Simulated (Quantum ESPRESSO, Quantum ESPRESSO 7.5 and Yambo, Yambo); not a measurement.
# Quasiparticle gap of WSe2 in Yambo

Aim: the G0W0 gap of WSe2 on PBE, step by step.

Main program and level: Quantum ESPRESSO 7.5 and Yambo 5.3.0; PBE and many-body steps on it, plane waves.

## 1. The starting structure

The cell holds 3 atoms: 1 W and 2 Se. Cell: a = 3.322 Å, b = 3.322 Å, c = 16.000 Å, α = 90.0°, β = 90.0°, γ = 120.0°. Vacuum lies along c.

The structure was relaxed with PBE. The runs that relaxed it are not among those shown. Spin-orbit coupling is left out unless a step names it.

## 2. Ground state

This step: Quantum ESPRESSO 7.5; DFT, PBE, plane waves, norm-conserving pseudopotentials.

The ground-state density comes first.

Contents of pw.in:

```
&control
  calculation = 'scf'
  prefix = 'x'
  outdir = 'o'
  pseudo_dir = 'pseudo'
/
&system
  ibrav = 0
  nat = 3
  ntyp = 2
  ecutwfc = 104.0
  nbnd = 36
  force_symmorphic = .true.
/
&electrons
  conv_thr = 1e-10
  electron_maxstep = 80
  mixing_beta = 0.5
/
ATOMIC_SPECIES
  W 183.84 W.upf
  Se 78.971 Se.upf
CELL_PARAMETERS angstrom
  3.3222559207 -0.0000000002 0.0000000000
  -1.6611279602 2.8771580253 0.0000000000
  0.0000000000 0.0000000000 16.0000000000
ATOMIC_POSITIONS crystal
  W 0.3333333333 0.6666666667 0.5000000000
  Se 0.6666666667 0.3333333333 0.6049054918
  Se 0.6666666667 0.3333333333 0.3950945082
K_POINTS automatic
  12 12 1 0 0 0
```

Started as:

```
$ OMP_NUM_THREADS=1 mpirun -n 8 pw.x -nk 8 -in pw.in > pw.out
```

Output:

```text
Program PWSCF v.7.5 starts

     This program is part of the open-source Quantum ESPRESSO suite
     for quantum simulation of materials; please cite
         "P. Giannozzi et al., J. Phys.:Condens. Matter 21 395502 (2009);
         "P. Giannozzi et al., J. Phys.:Condens. Matter 29 465901 (2017);
         "P. Giannozzi et al., J. Chem. Phys. 152 154105 (2020);
     in publications or presentations arising from this work. More details at
     Message from routine setup:
     using ibrav=0 with symmetry is DISCOURAGED, use correct ibrav instead

     G-vector sticks info

     bravais-lattice index     =            0
     lattice parameter (alat)  =       6.2782  a.u.
     unit-cell volume          =    1032.0801 (a.u.)^3
     number of atoms/cell      =            3
     number of atomic types    =            2
     number of electrons       =        62.00
     number of Kohn-Sham states=           36
     kinetic-energy cutoff     =     104.0000  Ry
     charge density cutoff     =     416.0000  Ry
     scf convergence threshold =      1.0E-10
     mixing beta               =       0.5000
     number of iterations used =            8  plain     mixing
     Exchange-correlation= PBE
                           (   1   4   3   4   0   0   0)

     celldm(1)=   6.278154  celldm(2)=   0.000000  celldm(3)=   0.000000
     celldm(4)=   0.000000  celldm(5)=   0.000000  celldm(6)=   0.000000

     crystal axes: (cart. coord. in units of alat)
               a(1) = (   1.000000  -0.000000   0.000000 )
               a(2) = (  -0.500000   0.866025   0.000000 )
               a(3) = (   0.000000   0.000000   4.816005 )

     reciprocal axes: (cart. coord. in units 2 pi/alat)
               b(1) = (  1.000000  0.577350 -0.000000 )
               b(2) = (  0.000000  1.154701 -0.000000 )
               b(3) = ( -0.000000 -0.000000  0.207641 )
     Pseudo is Norm-conserving + core correction, Zval = 14.0
     Generated using ONCVPSP code by D. R. Hamann
     Using radial grid of 1396 points,  8 beta functions with:
     Pseudo is Norm-conserving + core correction, Zval = 24.0
     Generated using ONCVPSP code by D. R. Hamann
     Using radial grid of 1214 points,  6 beta functions with:
     W                14.00   183.84000     W ( 1.00)
     Se               24.00    78.97100     Se( 1.00)

     12 Sym. Ops. (no inversion) found

   Cartesian axes

     site n.     atom                  positions (alat units)
         1        W      tau(   1) = (  -0.0000000   0.5773503   2.4080023  )
         2        Se     tau(   2) = (   0.5000000   0.2886751   2.9132277  )
         3        Se     tau(   3) = (   0.5000000   0.2886751   1.9027770  )

     number of k points=    19
                       cart. coord. in units 2pi/alat
        k(    1) = (   0.0000000   0.0000000   0.0000000), wk =   0.0138889
        k(    2) = (   0.0000000   0.0962250   0.0000000), wk =   0.0833333
        k(    3) = (   0.0000000   0.1924501   0.0000000), wk =   0.0833333
        k(    4) = (   0.0000000   0.2886751   0.0000000), wk =   0.0833333
        k(    5) = (   0.0000000   0.3849002   0.0000000), wk =   0.0833333
        k(    6) = (   0.0000000   0.4811252   0.0000000), wk =   0.0833333
        k(    7) = (  -0.0000000  -0.5773503   0.0000000), wk =   0.0416667
        k(    8) = (   0.0833333   0.1443376   0.0000000), wk =   0.0833333
        k(    9) = (   0.0833333   0.2405626   0.0000000), wk =   0.1666667
        k(   10) = (   0.0833333   0.3367877   0.0000000), wk =   0.1666667
     [... 7 further rows ...]
        k(   18) = (   0.2500000   0.5292377   0.0000000), wk =   0.1666667
        k(   19) = (   0.3333333   0.5773503   0.0000000), wk =   0.0277778

     Dense  grid:   148031 G-vectors     FFT dimensions: (  45,  45, 200)

     Initial potential from superposition of free atoms

     starting charge      61.9993, renormalised to      62.0000
     Starting wfcs are   36 randomized atomic wfcs

     per-process dynamical memory:   126.4 Mb

     Self-consistent Calculation

     iteration #  1     ecut=   104.00 Ry     beta= 0.50

     Threshold (ethr) on eigenvalues was too large:
     Diagonalizing with lowered threshold

     total energy              =   -1504.86511594 Ry
     estimated scf accuracy    <       0.07276414 Ry

     iteration #  2     ecut=   104.00 Ry     beta= 0.50

     total energy              =   -1504.86793163 Ry
     estimated scf accuracy    <       0.03719403 Ry

     iteration #  3     ecut=   104.00 Ry     beta= 0.50

     total energy              =   -1504.87435312 Ry
     estimated scf accuracy    <       0.03833299 Ry

     iteration #  4     ecut=   104.00 Ry     beta= 0.50

     total energy              =   -1504.87933890 Ry
     estimated scf accuracy    <       0.00062106 Ry

     iteration #  5     ecut=   104.00 Ry     beta= 0.50

     total energy              =   -1504.87939127 Ry
     estimated scf accuracy    <       0.00006544 Ry

     iteration #  6     ecut=   104.00 Ry     beta= 0.50

     total energy              =   -1504.87940382 Ry
     estimated scf accuracy    <       0.00000539 Ry

     iteration #  7     ecut=   104.00 Ry     beta= 0.50

     total energy              =   -1504.87940460 Ry
     estimated scf accuracy    <       0.00000009 Ry

     iteration #  8     ecut=   104.00 Ry     beta= 0.50

     total energy              =   -1504.87940465 Ry
     estimated scf accuracy    <       0.00000005 Ry

     iteration #  9     ecut=   104.00 Ry     beta= 0.50

     total energy              =   -1504.87940466 Ry
     estimated scf accuracy    <          4.8E-09 Ry

     iteration # 10     ecut=   104.00 Ry     beta= 0.50

     End of self-consistent calculation

          k = 0.0000 0.0000 0.0000 ( 18441 PWs)   bands (ev):

  -205.5206-205.5206-145.0171-145.0171-145.0171-145.0171-144.9734-144.9734
   -71.7381 -45.2092 -45.2092 -45.2087 -45.2087 -45.1716 -45.1716 -45.1705
   -45.1705 -45.1573 -45.1552 -35.9525 -35.8447 -35.8447 -12.3191 -11.0921
    -3.7547   0.0315   0.0315   0.2174   1.1314   1.1314   2.0448   5.2558
     5.2558   5.4173   5.4173   6.3089

          k = 0.0000 0.0962 0.0000 ( 18457 PWs)   bands (ev):

  -205.5206-205.5206-145.0171-145.0171-145.0171-145.0171-144.9734-144.9734
   -71.7376 -45.2092 -45.2089 -45.2088 -45.2085 -45.1717 -45.1717 -45.1707
   -45.1706 -45.1571 -45.1551 -35.9497 -35.8588 -35.8480 -12.2189 -11.0416
    -3.6245  -0.2783  -0.0199   0.1286   0.9599   1.1739   2.0112   4.9843
     5.0231   5.2876   5.4326   6.5632

          k = 0.0000 0.1925 0.0000 ( 18451 PWs)   bands (ev):

  -205.5206-205.5206-145.0171-145.0171-145.0171-145.0171-144.9734-144.9734
   -71.7360 -45.2090 -45.2089 -45.2082 -45.2078 -45.1718 -45.1718 -45.1711
   -45.1706 -45.1568 -45.1547 -35.9419 -35.8971 -35.8569 -11.9319 -10.8973
    -3.2625  -1.0250  -0.5401   0.3972   0.5579   1.0395   1.8311   4.4408
     4.8413   4.9938   5.8299   6.9785

          k = 0.0000 0.2887 0.0000 ( 18472 PWs)   bands (ev):

     [... further k-points ...]

     highest occupied, lowest unoccupied level (ev):     2.3671    3.9104

!    total energy              =   -1504.87940466 Ry
     estimated scf accuracy    <          4.4E-11 Ry

     The total energy is the sum of the following terms:
     one-electron contribution =   -4347.46165653 Ry
     hartree contribution      =    2110.15751376 Ry
     xc contribution           =    -148.54710853 Ry
     ewald contribution        =     880.97184663 Ry

     convergence has been achieved in  10 iterations

     XML data file, charge density, pseudopotentials, collected wavefunctions

=------------------------------------------------------------------------------=
   JOB DONE.
=------------------------------------------------------------------------------=
```

Wall time 46 s (8 MPI ranks of Arm Neoverse V1, shared host); peak memory 1.6 GiB.

This step gave:

| Item | Value |
| --- | --- |
| total energy | -20474.9274 eV |
| gap | 1.543 eV |
| k of the valence top | 0.3333, 0.3333, 0 |
| k of the conduction bottom | 0.3333, 0.3333, 0 |
| least direct gap | 1.543 eV |

The gap is direct, at (0.333, 0.333, 0.000).

## 3. Bands along the symmetry lines

Levels along a band path, at the cheap level, show where the edges lie and whether the meshes to come will hold them.

Contents of pw.in:

```
&control
  calculation = 'bands'
  prefix = 'x'
  outdir = 'o'
  pseudo_dir = 'pseudo'
/
&system
  ibrav = 0
  nat = 3
  ntyp = 2
  ecutwfc = 104.0
  nbnd = 37
  force_symmorphic = .true.
/
&electrons
  conv_thr = 1e-9
  electron_maxstep = 80
  diago_full_acc = .true.
  diago_thr_init = 5e-6
/
ATOMIC_SPECIES
  W 183.84 W.upf
  Se 78.971 Se.upf
CELL_PARAMETERS angstrom
  3.3222559207 -0.0000000002 0.0000000000
  -1.6611279602 2.8771580253 0.0000000000
  0.0000000000 0.0000000000 16.0000000000
ATOMIC_POSITIONS crystal
  W 0.3333333333 0.6666666667 0.5000000000
  Se 0.6666666667 0.3333333333 0.6049054918
  Se 0.6666666667 0.3333333333 0.3950945082
K_POINTS crystal
  25
  0.00000000 0.00000000 0.00000000 1
  0.06250000 0.00000000 0.00000000 1
  0.12500000 0.00000000 0.00000000 1
  0.18750000 0.00000000 0.00000000 1
  0.25000000 0.00000000 0.00000000 1
  0.31250000 0.00000000 0.00000000 1
  0.37500000 0.00000000 0.00000000 1
  0.43750000 0.00000000 0.00000000 1
  0.50000000 0.00000000 0.00000000 1
  0.47916667 0.04166667 0.00000000 1
  0.45833333 0.08333333 0.00000000 1
  0.43750000 0.12500000 0.00000000 1
  0.41666666 0.16666666 0.00000000 1
  0.39583333 0.20833333 0.00000000 1
  0.37500000 0.25000000 0.00000000 1
  0.35416666 0.29166666 0.00000000 1
  0.33333333 0.33333333 0.00000000 1
  0.29166666 0.29166666 0.00000000 1
  0.25000000 0.25000000 0.00000000 1
  0.20833333 0.20833333 0.00000000 1
  0.16666666 0.16666666 0.00000000 1
  0.12500000 0.12500000 0.00000000 1
  0.08333333 0.08333333 0.00000000 1
  0.04166667 0.04166667 0.00000000 1
  0.00000000 0.00000000 0.00000000 1
```

Output:

```text
[banner, memory and clock lines left out]
Program PWSCF v.7.5 starts

     Atomic positions and unit cell read from directory:
     o/x.save/

     Message from routine setup:
     using ibrav=0 with symmetry is DISCOURAGED, use correct ibrav instead

     G-vector sticks info

     bravais-lattice index     =            0
     lattice parameter (alat)  =       6.2782  a.u.
     unit-cell volume          =    1032.0801 (a.u.)^3
     number of atoms/cell      =            3
     number of atomic types    =            2
     number of electrons       =        62.00
     number of Kohn-Sham states=           37
     kinetic-energy cutoff     =     104.0000  Ry
     charge density cutoff     =     416.0000  Ry
     Exchange-correlation= PBE
                           (   1   4   3   4   0   0   0)

     celldm(1)=   6.278154  celldm(2)=   0.000000  celldm(3)=   0.000000
     celldm(4)=   0.000000  celldm(5)=   0.000000  celldm(6)=   0.000000

     crystal axes: (cart. coord. in units of alat)
               a(1) = (   1.000000  -0.000000   0.000000 )
               a(2) = (  -0.500000   0.866025   0.000000 )
               a(3) = (   0.000000   0.000000   4.816005 )

     reciprocal axes: (cart. coord. in units 2 pi/alat)
               b(1) = (  1.000000  0.577350 -0.000000 )
               b(2) = (  0.000000  1.154701 -0.000000 )
               b(3) = ( -0.000000 -0.000000  0.207641 )
     Pseudo is Norm-conserving + core correction, Zval = 14.0
     Generated using ONCVPSP code by D. R. Hamann
     Using radial grid of 1396 points,  8 beta functions with:
     Pseudo is Norm-conserving + core correction, Zval = 24.0
     Generated using ONCVPSP code by D. R. Hamann
     Using radial grid of 1214 points,  6 beta functions with:
     W                14.00   183.84000     W ( 1.00)
     Se               24.00    78.97100     Se( 1.00)

     12 Sym. Ops. (no inversion) found

   Cartesian axes

     site n.     atom                  positions (alat units)
         1        W      tau(   1) = (  -0.0000000   0.5773503   2.4080023  )
         2        Se     tau(   2) = (   0.5000000   0.2886751   2.9132277  )
         3        Se     tau(   3) = (   0.5000000   0.2886751   1.9027770  )

     number of k points=    25
                       cart. coord. in units 2pi/alat
        k(    1) = (   0.0000000   0.0000000   0.0000000), wk =   0.0800000
        k(    2) = (   0.0625000   0.0360844   0.0000000), wk =   0.0800000
        k(    3) = (   0.1250000   0.0721688   0.0000000), wk =   0.0800000
[...]
[... 13 further rows ...]
        k(   24) = (   0.0416667   0.0721688   0.0000000), wk =   0.0800000
        k(   25) = (   0.0000000   0.0000000   0.0000000), wk =   0.0800000

     Dense  grid:   148031 G-vectors     FFT dimensions: (  45,  45, 200)

     The potential is recalculated from file :
     o/x.save/charge-density

     Starting wfcs are   36 randomized atomic wfcs +    1 random wfcs

     Band Structure Calculation

     End of band structure calculation

          k = 0.0000 0.0000 0.0000 ( 18441 PWs)   bands (ev):

  -205.5206-205.5206-145.0171-145.0171-145.0171-145.0171-144.9735-144.9735
   -71.7381 -45.2093 -45.2093 -45.2088 -45.2088 -45.1717 -45.1717 -45.1706
   -45.1706 -45.1573 -45.1553 -35.9525 -35.8446 -35.8446 -12.3191 -11.0921
    -3.7547   0.0315   0.0315   0.2174   1.1314   1.1314   2.0448   5.2558
     5.2558   5.4173   5.4173   6.3089   7.2188

          k = 0.0625 0.0361 0.0000 ( 18453 PWs)   bands (ev):

  -205.5206-205.5206-145.0171-145.0171-145.0171-145.0171-144.9735-144.9735
[...]
5.1388   5.3420   5.3587   6.4761   7.4584

          k = 0.1250 0.0722 0.0000 ( 18465 PWs)   bands (ev):

  -205.5206-205.5206-145.0171-145.0171-145.0171-145.0171-144.9735-144.9735
[...]
4.8827   5.1498   5.6186   6.7545   7.3830

[...]
k = 0.0417 0.0722 0.0000 ( 18455 PWs)   bands (ev):

  -205.5206-205.5206-145.0171-145.0171-145.0171-145.0171-144.9735-144.9735
[...]
5.0705   5.3147   5.3939   6.5164   7.1837

          k = 0.0000 0.0000 0.0000 ( 18441 PWs)   bands (ev):

  -205.5206-205.5206-145.0171-145.0171-145.0171-145.0171-144.9735-144.9735
[...]
-45.1706 -45.1573 -45.1553 -35.9525 -35.8446 -35.8446 -12.3191 -11.0921
    -3.7547   0.0315   0.0315   0.2174   1.1314   1.1314   2.0448   5.2558
     5.2558   5.4173   5.4173   6.3090   7.2187

     XML data file, pseudopotentials, collected wavefunctions
```

It took 15 s on 8 MPI ranks; peak memory 1.3 GiB.

This step gave:

| Property | Result |
| --- | --- |
| gap | 1.543 eV |
| k of the valence top | 0.3333, 0.3333, 0 |
| k of the conduction bottom | 0.3333, 0.3333, 0 |
| least direct gap | 1.543 eV |

The gap is 1.543 eV, as in the run before at this level.

Electronic bands along the path, in eV, zero at the top of the highest filled band:

| point | band 28 | band 29 | band 30 | band 31 | band 32 | band 33 | band 34 | band 35 |
| --- | --- | --- | --- | --- | --- | --- | --- | --- |
| Γ | -2.15 | -1.24 | -1.24 | -0.32 | 2.89 | 2.89 | 3.05 | 3.05 |
| halfway | -2.26 | -1.66 | -1.60 | -0.92 | 1.92 | 2.35 | 2.72 | 3.86 |
| M | -2.96 | -2.13 | -0.98 | -0.95 | 2.34 | 2.71 | 3.67 | 4.33 |
| halfway | -3.22 | -2.70 | -2.14 | -0.38 | 2.12 | 2.96 | 3.32 | 4.27 |
| K | -3.73 | -3.25 | -2.33 | 0.00 | 1.54 | 2.82 | 3.44 | 4.83 |
| halfway | -3.13 | -2.00 | -1.32 | -0.79 | 1.68 | 2.40 | 2.53 | 4.14 |
| Γ | -2.15 | -1.24 | -1.24 | -0.32 | 2.89 | 2.89 | 3.05 | 3.05 |

(Part 1 of 3 ends here.)

[Paths, hosts, dates, memory and timing lines, banners, echoed tables and standing remarks are left out of the program output.]

[Logs are printed without paths, hosts, clocks, repeated set-up lines and the standing remarks that a program may print on its own settings, such as how far it seeks lower states.]

[Runs of the session that timed out or met a known fault of the program may be left out.]

[Hosts, paths, dates, database ids (printed as entryN), source tags and the programs' standing remarks are cut or masked in the printed files.]
